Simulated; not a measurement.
**Lattice dynamics of CuN3 (built on the sites of a database entry of Sb3Au)**

Wanted: vibrations and spectra of CuN3 (built on the sites of a database entry of Sb3Au); the cell is already relaxed. After the zone centre comes a 4×4×4 q mesh on a 16×16×16 k mesh.

Calculated with an electronic-structure code; DFT LDA, scalar-relativistic, plane waves, PAW.

The structure was built from a prototype and need not be the compound's stable phase.

**1. Starting point**

The structure is cubic, space group Im-3m (No. 229). Conventional cell: a = 3.898 Å, b = 3.898 Å, c = 3.898 Å, α = 90.00°, β = 90.00°, γ = 90.00°. Nearest to N lie 2 Cu at 1.95 Å and 4 N at 1.95 Å. Nearest to Cu lie 6 N at 1.95 Å. Farther neighbours and most contacts between anions are not listed.

**2. Linear response at the zone centre**

The cell comes from relaxations at this level that are not shown. The zone centre comes first: it holds the modes that light can see, as far as symmetry allows. No field response is asked, since the mesh shows no gap.

Contents of input.yaml:

```yaml
crystal:
  lattice:
    - [-1.9490171051, 1.9490171051, 1.9490171051]
    - [1.9490171051, -1.9490171051, 1.9490171051]
    - [1.9490171051, 1.9490171051, -1.9490171051]
  atoms:
    - { symbol: "N", position: [0.0, 0.5, 0.5] }
    - { symbol: "N", position: [0.5, 0.0, 0.5] }
    - { symbol: "N", position: [0.5, 0.5, 0.0] }
    - { symbol: Cu, position: [0.0, 0.0, 0.0] }
kpoints:
  mp_grid: { grid: [16, 16, 16] }
hamiltonian:
  xc: lda
scf:
  occupations: { method: methfessel_paxton, width: 0.2 }
output:
  eigenvalues: true
phonons:
  method: dfpt
```

Run with:

```console
> dft run input.yaml --threads 8 --pin off --max-ram 14336MiB --backend cpu --events-out ev --progress --plain --runs-dir out
```

Numbers of over 12 decimals in the logs are rounded to 6 here.

The program printed:

```text
zone centre: on kpoints.mp_grid the ground state, and the responses unless they are solved on pairs of k-points, stand on 621 of the mesh's 4096 k-points, reduced under 8 symmetry operations, with k and −k counted as one. Each operation leaves every solved displacement unchanged or reverses it
Engine: dft, x86_64-unknown-linux-gnu
Pseudopotentials: kind: paw
Pseudopotential: N, paw, valence charge 5, recommended cutoff 420 eV (normal), N.paw
Pseudopotential: Cu, paw, valence charge 19, recommended cutoff 420 eV (normal), Cu.paw
Functional definition: SPW92
  exchange = slater_x
  correlation = pw_c
Crystal: 4 atoms, lattice volume = 29.615 Å³
Basis set: ecut = 420 eV, 603 PW (Γ), exchange–correlation on 48×48×48 points (8 copies of the dense FFT grid, shifted against one another)
Bands: 21, of which v1, the nominal top of the filled ones, is band 17 counted from 1 (16 counted from 0)
Symmetry: 48 space group operations
k-points: 621 of 4096 (irreducible under 8 space group operations)
Non-local potential: N, projectors of the file, l = 0: 2, l = 1: 2, l = 2: 1
Non-local potential: Cu, projectors of the file, l = 0: 3, l = 1: 2, l = 2: 3, l = 3: 1
PAW form: soft (Blöchl's): semilocal exchange-correlation on the pseudo side does not see the compensation charge
PAW frozen core: N, regenerated for the run's functional, and the local potential with it (the file was generated under x = pbe(κ = 0.804, μ = 0.219515), c = pbe(β = 0.066725))
PAW frozen core: Cu, regenerated for the run's functional, and the local potential with it (the file was generated under x = pbe(κ = 0.804, μ = 0.219515), c = pbe(β = 0.066725))
PAW one-centre angular grid: N, 110 points (default); XC on 64 Gauss nodes
PAW one-centre angular grid: Cu, 590 points (default); XC on 64 Gauss nodes
Initial density: superposition of atomic densities (neutral atoms: chi_scale 0, normalization atom), corrected by the library's trained network
Initial wavefunctions: pseudopotential atomic-orbital guess
Functional: x = slater, c = lda
SCF iter   1: F=—  HF=-7669.380858 eV  |F-HF|=—  |Δ(HF+E_count)|=         —  Δρ=2.99e-2  dr2=1.19e-1  ethr=1.77e-3  ⟨swp⟩=4.4  Hψ=47628  notcnv=0
preconditioner: auto → Kerker (q_TF=auto, 2.792 Å⁻¹)  [metal: Δε(μ)=0.018 eV  Ē_g=9.227 eV  σ=0.200 eV  W_gap=0.08  n_scr=12 (ndim 8)  ℏωp=34.8 eV  f_vac=0.000  D(μ)=1.60/eV (n_scr^D=12)]
SCF iter   2: F=—  HF=-7669.353853 eV  |F-HF|=—  |Δ(HF+E_count)|=   2.70e-2  S|Δr|=    0.00e0  Δρ=8.20e-3  dr2=9.99e-3  ethr=3.51e-4  ⟨swp⟩=2.2  Hψ=25051  notcnv=0  defer=2
SCF iter   3: F=—  HF=-7669.351546 eV  |F-HF|=—  |Δ(HF+E_count)|=   2.31e-3  S|Δr|=    0.00e0  Δρ=4.84e-3  dr2=3.41e-3  ethr=2.94e-5  ⟨swp⟩=1.0  Hψ=13039  notcnv=0  defer=2
SCF iter   4: F=—  HF=-7669.350389 eV  |F-HF|=—  |Δ(HF+E_count)|=   1.16e-3  S|Δr|=    0.00e0  Δρ=5.92e-4  dr2=5.95e-5  ethr=1.00e-5  ⟨swp⟩=2.2  Hψ=19926  notcnv=0  defer=2
SCF iter   5: F=—  HF=-7669.350443 eV  |F-HF|=—  |Δ(HF+E_count)|=   5.34e-5  S|Δr|=    0.00e0  Δρ=2.91e-4  dr2=1.65e-5  ethr=1.75e-7  ⟨swp⟩=2.2  Hψ=20591  notcnv=0  defer=2
SCF iter   6: F=—  HF=-7669.350440 eV  |F-HF|=—  |Δ(HF+E_count)|=   2.23e-6  S|Δr|=    0.00e0  Δρ=7.24e-5  dr2=8.49e-7  ethr=4.84e-8  ⟨swp⟩=2.2  Hψ=21414  notcnv=0  defer=2
SCF iter   7: F=—  HF=-7669.350441 eV  |F-HF|=—  |Δ(HF+E_count)|=   4.18e-7  S|Δr|=    0.00e0  Δρ=1.00e-5  dr2=2.26e-8  ethr=2.50e-9  ⟨swp⟩=2.0  Hψ=22723  notcnv=0  defer=2
SCF iter   8: F=—  HF=-7669.350441 eV  |F-HF|=—  |Δ(HF+E_count)|=  2.68e-10  S|Δr|=    0.00e0  Δρ=1.88e-6  dr2=4.34e-10  ethr=6.65e-11  ⟨swp⟩=2.6  Hψ=23960  notcnv=0  defer=2
SCF iter   9: F=-7669.350441 eV  HF=-7669.350441 eV  |F-HF|=9.09e-13  |Δ(HF+E_count)|=  6.37e-11  S|Δr|=    0.00e0  Δρ=2.23e-7  dr2=6.00e-12  ethr=1.00e-12  ⟨swp⟩=4.2  Hψ=64955  notcnv=0
SCF 1 converged in 9 iterations: F = -7669.350441 eV  dr2 = 6.00e-12
  greatest PAW one-centre occupation: 1.000 electrons in one spin orbital (limit 2), on the Cu atom at site 3 (counted from 0), in its partial waves of l = 0
DFPT response loops at Γ: preconditioner auto → Kerker (q_TF=auto, 2.792 Å⁻¹) (partly filled bands, converged f_vac=0.000); β = 1.00, the filter's whole step (`scf.mixing.beta` (0.50) is not read by the response loops under this deck's `scf.mixing.preconditioner`; to damp them name `kerker` or `kerker_dos`, under which they read `scf.mixing.beta`, and type it under 1.00, their step now; both keys bind the ground state too); Broyden in place of MSR1
SCF converged after 9 iterations
Stability not checked: this state was not tested for a lower state beside it, because cold or Methfessel-Paxton smearing, or corrected tetrahedra, fill the levels in a way that the test cannot read (fill_not_monotonic; see scf.lower_state_search)
Free energy (F): -7669.350441 eV
Harris-Foulkes:  -7669.350441 eV  (|F-HF|=9.09e-13)
Internal energy: -7669.352374 eV  (E = F + TS)
E sigma→0 (E₀):  -7669.350924 eV
Entropy (-TS):   0.001933 eV (0.483 meV/atom)
Fermi energy:    13.532853 eV
Step filling:    the computed levels leave a gap of 0.0000 eV = 0.0 smearing widths at the electron count; against every level under it full and every level over it empty, smearing changes F+E_penalty+E_count by +0.678 meV and its σ→0 estimate by +0.194 meV
--- Per-component energies (eV) ---
  E_band       = -361.905468
  E_kinetic    = 671.675867
  E_local      = -4945.697957  (includes V_loc(G=0)·N_el)
  E_nonlocal   = 529.215317
  E_hartree    = 2105.297302
  E_xc         = -265.432884
  E_vxc        = -340.739078  (∫ρ·V_xc dr)
  E_paw        = -1932.138035  (= ΣΔE_a)
  E_vpaw       = -486.954914  (= ΣTr[D̂ρ^β])
  E_aug_tail   = 0.000605  (compensation charges beyond the density's cutoff)
  E_ewald      = -3832.962380
  E_core_change = 0.689792  (= ΣΔE_core)
  E_smearing   = 0.001933  (= −TS)
  E_closure    = -0.000000  (closes the sum)
  Σ components = -7669.350441   (vs F -7669.350441, Δ=0.00e0)
--- Band table (eV; the first three rows and the last of 621) ---
  k-point 0: bands = [... 13 lower, 10.4793, 10.4793, 10.4793, 10.8527, 10.8527, 18.4344, 18.4344, 18.4344]
  k-point 1: bands = [... 13 lower, 9.9060, 10.1071, 10.4674, 11.1187, 11.4823, 18.3097, 18.3200, 18.4380]
  k-point 2: bands = [... 13 lower, 9.7181, 9.7990, 10.4292, 11.4045, 12.3033, 17.9456, 17.9901, 18.4475]
  k-point 620: bands = [... 13 lower, 10.6203, 10.6203, 12.2639, 12.2639, 12.2639, 18.7322, 18.7322, 18.7322]
--- Phonons (Γ-DFPT): 3 representative perturbations + reference, on 621 of 4096 k-points (Σ response iterations 9) ---
  k mesh reduced under 8 symmetry operations, with k and −k counted as one. Each operation leaves every solved displacement unchanged or reverses it
  ASR residual: 7.948e-5 → 0.000e0 eV/Å²; symmetrization residual: 9.647e-7 eV/Å²
  ASR residual per site (eV/Å²): 5.62e-5 5.62e-5 5.62e-5 7.95e-5
  Γ frequencies (cm⁻¹): -1166.60 -1166.60 -1166.60 0.00 0.00 0.00 398.99 398.99 398.99 635.88 635.88 635.88
  non-analytic LO–TO correction: not included (Born effective charges unavailable; polar crystals: no LO–TO splitting at Γ)
```

It took 23 s on 8 threads of Intel Xeon Platinum 8259CL at 2.50GHz (Skylake/Cascade Lake), shared host; peak memory 1.5 GiB; 2.5 min of CPU time.

Numbers from this step:

```
volume per atom                                         : 7.404 Å³
gap on the k-mesh                                       : 0 eV
sum-rule residual before enforcement                    : 7.95e-5 eV/Å²
point group                                             : m-3m
highest optical mode at the zone centre (no LO-TO term) : 635.9 cm⁻¹
lowest optical zone-centre mode                         : -1167 cm⁻¹
```

Patterns of degenerate modes are one choice out of their space. The modes at Γ (shares of kinetic energy by element, %) (negative means imaginary):

| mode | frequency (cm⁻¹) | symmetry | N % | Cu % |
| --- | --- | --- | --- | --- |
| 1 | -1166.6 | T2u | 100 | 0 |
| 2 | -1166.6 | T2u | 100 | 0 |
| 3 | -1166.6 | T2u | 100 | 0 |
| 4 | 0.0 | acoustic | 40 | 60 |
| 5 | 0.0 | acoustic | 40 | 60 |
| 6 | 0.0 | acoustic | 40 | 60 |
| 7 | 399.0 | T1u | 67 | 33 |
| 8 | 399.0 | T1u | 67 | 33 |
| 9 | 399.0 | T1u | 67 | 33 |
| 10 | 635.9 | T1u | 93 | 7 |
| 11 | 635.9 | T1u | 93 | 7 |
| 12 | 635.9 | T1u | 93 | 7 |

Displacements in mode 1 (-1166.6 cm⁻¹), the largest set to 1:
```
N1   0.00  1.00  0.37
N2   0.80  0.00 -0.37
N3  -0.80 -1.00  0.00
Cu4  0.00  0.00  0.00
```

Displacements in mode 11 (635.9 cm⁻¹), the largest set to 1:
```
N1   0.00 -0.19  0.00
N2   0.00  1.00  0.00
N3   0.00 -0.19 -0.02
Cu4  0.00 -0.13  0.00
```

Before it was imposed, the acoustic sum rule was missed by 7.9e-5 eV/Å². Small misses are needed for a sound result but don't prove that mesh and cutoff are converged. The lowest optical mode is imaginary, 1166.6i cm⁻¹, so the energy falls along it.

**3. Response at finite wavevector**

Stability and thermal properties need the whole zone. Linear response on a 4×4×4 q mesh gives force constants as far as a supercell of that size would.

Changes to input.yaml since step 2:

```diff
@@ -20 +20,8 @@
   method: dfpt
+  qmesh: [4, 4, 4]
+  temperatures: { t_max: 1000, t_step: 50 }
+  qpath:
+    path:
+      - [[0.0, 0.0, 0.0], [0.5, -0.5, 0.5], [0.0, 0.0, 0.5], [0.0, 0.0, 0.0], [0.25, 0.25, 0.25], [0.5, -0.5, 0.5]]
+      - [[0.25, 0.25, 0.25], [0.0, 0.0, 0.5]]
+    npoints: 10
```

The program printed:

```text
[...]
Crystal: 4 atoms, lattice volume = 29.615 Å³
Basis set: ecut = 420 eV, 603 PW (Γ), exchange–correlation on 48×48×48 points (8 copies of the dense FFT grid, shifted against one another)
Bands: 21, of which v1, the nominal top of the filled ones, is band 17 counted from 1 (16 counted from 0)
Symmetry: 48 space group operations
k-points: 145 of 4096
[...]
SCF iter   1: F=—  HF=-7669.380858 eV  |F-HF|=—  |Δ(HF+E_count)|=         —  Δρ=2.99e-2  dr2=1.19e-1  ethr=1.77e-3  ⟨swp⟩=4.4  Hψ=11130  notcnv=0
[...]
SCF iter   9: F=-7669.350441 eV  HF=-7669.350441 eV  |F-HF|=0.00e0  |Δ(HF+E_count)|=  6.00e-11  S|Δr|=    0.00e0  Δρ=2.23e-7  dr2=5.98e-12  ethr=1.00e-12  ⟨swp⟩=4.2  Hψ=15099  notcnv=0
SCF 1 converged in 9 iterations: F = -7669.350441 eV  dr2 = 5.98e-12
[...]
iter 1 solved again at ethr=2.48e-8 eV; its pass at ethr=3.10e-3 eV (dr2=8.42e-6 eV) is discarded
SCF iter   1: F=—  HF=-7669.350441 eV  |F-HF|=—  |Δ(HF+E_count)|=         —  Δρ=4.80e-7  dr2=4.08e-11  ethr=2.48e-8  ⟨swp⟩=3.0  Hψ=20304  notcnv=0
eigensolver tolerance schedule: the retry pair's looser diagonalisation over-reported the residual by 206281.00 of it (diagonalisation noise at an unbounded share of the residual, at the tolerance the schedule requests for it); recorded, not acted on — ethr = c·dr2/N_el stays at c = 1.0e-1
[...]
SCF iter   2: F=—  HF=-7669.350441 eV  |F-HF|=—  |Δ(HF+E_count)|=   9.66e-8  S|Δr|=    0.00e0  Δρ=2.95e-7  dr2=1.47e-11  ethr=1.00e-12  ⟨swp⟩=3.0  Hψ=7050  notcnv=0
SCF iter   3: F=-7669.350441 eV  HF=-7669.350441 eV  |F-HF|=5.46e-12  |Δ(HF+E_count)|=  5.46e-12  S|Δr|=    0.00e0  Δρ=2.11e-7  dr2=7.85e-12  ethr=1.00e-12  ⟨swp⟩=2.5  Hψ=6918  notcnv=0
SCF 2 converged in 3 iterations: F = -7669.350441 eV  dr2 = 7.85e-12
phonons: the bands overlap, so this run is a metal and interpolates without the dipole-dipole term. If the crystal is really an insulator or semiconductor, its LO-TO splitting is missing
NSCF: frozen V_eff on 145 k-points
[...]
DFPT response loops at q = (0, 0, 0) (fractional): preconditioner auto → Kerker (q_TF=auto, 2.792 Å⁻¹) (partly filled bands, converged f_vac=0.000); β = 1.00, the filter's whole step (`scf.mixing.beta` (0.50) is not read by the response loops under this deck's `scf.mixing.preconditioner`; to damp them name `kerker` or `kerker_dos`, under which they read `scf.mixing.beta`, and type it under 1.00, their step now; both keys bind the ground state too); Broyden in place of MSR1
[...]
SCF converged after 9 iterations
[...]
Free energy (F): -7669.350441 eV
[...]
Internal energy: -7669.352374 eV  (E = F + TS)
E sigma→0 (E₀):  -7669.350924 eV
Entropy (-TS):   0.001933 eV (0.483 meV/atom)
Fermi energy:    13.532853 eV
[...]
--- Band table (eV; the first three rows and the last of 145) ---
  k-point 0: bands = [... 13 lower, 10.4793, 10.4793, 10.4793, 10.8527, 10.8527, 18.4344, 18.4344, 18.4344]
  k-point 1: bands = [... 13 lower, 9.9060, 10.1071, 10.4674, 11.1187, 11.4823, 18.3097, 18.3200, 18.4380]
  k-point 2: bands = [... 13 lower, 9.7181, 9.7990, 10.4292, 11.4045, 12.3033, 17.9456, 17.9901, 18.4475]
  k-point 144: bands = [... 13 lower, 10.6203, 10.6203, 12.2639, 12.2639, 12.2639, 18.7322, 18.7322, 18.7322]
--- Phonons (Γ-DFPT): 3 representative perturbations + reference (Σ response iterations 9) ---
  ASR residual: 7.989e-5 → 0.000e0 eV/Å²; symmetrization residual: 1.274e-6 eV/Å²
  ASR residual per site (eV/Å²): 5.57e-5 5.57e-5 5.57e-5 7.99e-5
[...]
--- Phonons (arbitrary-q DFPT): 8 irreducible q on the 4×4×4 mesh ---
  q = [0.0000, 0.0000, 0.0000] (star 1, of the zone-centre solve; hermiticity 6.62e-8, symmetrization 5.05e-14): -1166.60 -1166.60 -1166.60 -0.00 0.00 0.00 398.99 398.99 398.99 635.88 635.88 635.88
  q = [0.0000, 0.0000, 0.2500] (star 12, 7 solved perturbations in 13200 linear systems a pass and spin channel, the states on 2176 of 4096 k-point pairs; hermiticity 1.34e-7, symmetrization 1.59e-13): -1100.62 -514.07 -507.66 141.39 143.90 238.16 375.75 378.46 384.35 514.14 601.71 634.20
[...]
sum rule: each row above includes the acoustic sum rule's correction from the zone centre's row sums; it moved no ω² by more than (1.04 cm⁻¹)²
  mesh force constants: q→R imaginary residual 3.06e-18; ASR residual 7.989e-5 → 0.000e0 eV/Å²; symmetrization residual 2.132e-14 eV/Å²
  interpolated dispersion: 62 rows × 12 modes
  density of states and harmonic sums: on the 24×24×24 q-mesh, interpolated from the force constants of a 4×4×4 supercell (no non-analytic term)
  largest difference from the sums on the solved wave vectors: F 4.51e-2 eV, S 6.64e-5 and C_V 2.13e-5 eV/K
  zero-point energy: 0.221642 eV/cell   skipped modes (ω ≤ 0): 863, of them read as no rigid motion or as one in doubt: 860 (2.049e0 modes/cell left out, lowest -1166.60 cm⁻¹)   left out of the sums: 1.71e-1 of the cell's modes: C_V's classical limit lies that fraction below 3 k_B per atom; for a crystal, a wire or a layer, F and S can be off by more, and a phonons.interpolated_qmesh denser along its periods is the remedy for the sampling
```

Run time: 12 min. Hardware: 8 threads; peak memory 6.7 GiB; 84 min of CPU time.

Numbers from this step:

```yaml
sum_rule_residual_before_enforcement: 7.99e-5 eV/Å²
lowest_frequency_on_the_path: -1167 cm⁻¹
highest_frequency_on_the_path_or_at_a_solved_wavevector: 645.4 cm⁻¹
lowest_mode_on_the_q_mesh_acoustic_modes_at_gamma_apart: -1167 cm⁻¹
```

Frequencies (cm⁻¹) solved at each irreducible wavevector; negative means imaginary. Frequencies by wavevector, by row:

| q in reciprocal lattice units | star | mode 1 | mode 2 | mode 3 | mode 4 | mode 10 | mode 11 | mode 12 |
| --- | --- | --- | --- | --- | --- | --- | --- | --- |
| 0 0 0 | 1 | -1167 | -1167 | -1167 | 0 | 635.9 | 635.9 | 635.9 |
| 0 0 0.25 | 12 | -1101 | -514.1 | -507.7 | 141.4 | 514.1 | 601.7 | 634.2 |
| 0 0 -0.5 | 6 | -1072 | 167.8 | 195.8 | 233.8 | 416.3 | 556.9 | 632.3 |
| 0 0.25 0.25 | 24 | -519.8 | -515.1 | 183.3 | 193.5 | 439.1 | 512.1 | 639.5 |
| 0.25 0.25 0.25 | 2 | 200.4 | 200.4 | 200.4 | 207.1 | 402.4 | 402.4 | 634.1 |
| 0.25 0.25 -0.25 | 6 | -1115 | -1115 | 180 | 180 | 469.5 | 630.5 | 630.5 |
| 0.25 -0.5 -0.5 | 12 | -1083 | -519.9 | -507.4 | 224.8 | 508.4 | 586.6 | 630 |
| -0.5 -0.5 -0.5 | 1 | -1080 | -1080 | -1080 | 215 | 629.6 | 629.6 | 629.6 |

Interpolated from a 4×4×4 q mesh. Phonon branches along the path, in cm⁻¹:

| point | branch 1 | branch 2 | branch 3 | branch 4 | branch 9 | branch 10 | branch 11 | branch 12 |
| --- | --- | --- | --- | --- | --- | --- | --- | --- |
| Γ | -1167 | -1167 | -1167 | 0 | 399 | 636 | 636 | 636 |
| halfway | -1115 | -1115 | 180 | 180 | 360 | 470 | 630 | 630 |
| H | -1080 | -1080 | -1080 | 215 | 335 | 630 | 630 | 630 |
| halfway | -1083 | -520 | -507 | 225 | 362 | 508 | 587 | 630 |
| N | -1072 | 168 | 196 | 234 | 366 | 416 | 557 | 632 |
| halfway | -1101 | -514 | -508 | 141 | 384 | 514 | 602 | 634 |
| Γ | -1167 | -1167 | -1167 | 0 | 399 | 636 | 636 | 636 |
| halfway | -500 | -500 | -494 | 169 | 383 | 514 | 514 | 645 |
| P | 200 | 200 | 200 | 207 | 397 | 402 | 402 | 634 |
| halfway | -515 | -515 | -503 | 227 | 362 | 509 | 509 | 634 |
| H | -1080 | -1080 | -1080 | 215 | 335 | 630 | 630 | 630 |
| jump to P | 200 | 200 | 200 | 207 | 397 | 402 | 402 | 634 |
| halfway | -511 | 167 | 181 | 204 | 394 | 409 | 473 | 639 |
| N | -1072 | 168 | 196 | 234 | 366 | 416 | 557 | 632 |

Tetrahedra on a 24×24×24 mesh, mean over bins of 20 cm-1. Interpolated from a 4×4×4 q mesh. Phonon density of states against wavenumber; read off at these points:

| wavenumber (cm⁻¹) | phonon density of states (1/cm⁻¹/cell) |
| --- | --- |
| -1170 | 3.0e-5 |
| -1110 | 0.0025 |
| -1070 | 0.00752 |
| -1050 | 0.00465 |
| -990 | 0.00286 |
| -910 | 0.00216 |
| -850 | 0.00208 |
| -790 | 0.00177 |
| -730 | 0.00173 |
| -670 | 0.00172 |
| -610 | 0.00153 |
| -550 | 0.00151 |
| -470 | 0.00137 |
| -410 | 0.00134 |
| -350 | 0.00134 |
| -290 | 0.00103 |
| -230 | 9.9e-4 |
| -170 | 9.6e-4 |
| -110 | 8.3e-4 |
| -50 | 8.5e-4 |
| 30 | 9.8e-4 |
| 90 | 0.00243 |
| 150 | 0.0153 |
| 210 | 0.0316 |
| 270 | 0.0149 |
| 330 | 0.0190 |
| 370 | 0.0442 |
| 390 | 0.0339 |
| 470 | 0.0114 |
| 530 | 0.00719 |
| 590 | 0.00864 |
| 630 | 0.0478 |
| 650 | 0.00648 |

(Continued in part 2 of 2.)

[Logs are printed without paths, hosts, clocks, repeated set-up lines and the standing remarks that a program may print on its own settings, such as how far it seeks lower states.]

[Hosts, paths, dates, database ids (printed as entryN), source tags and the programs' standing remarks are cut or masked in the printed files.]
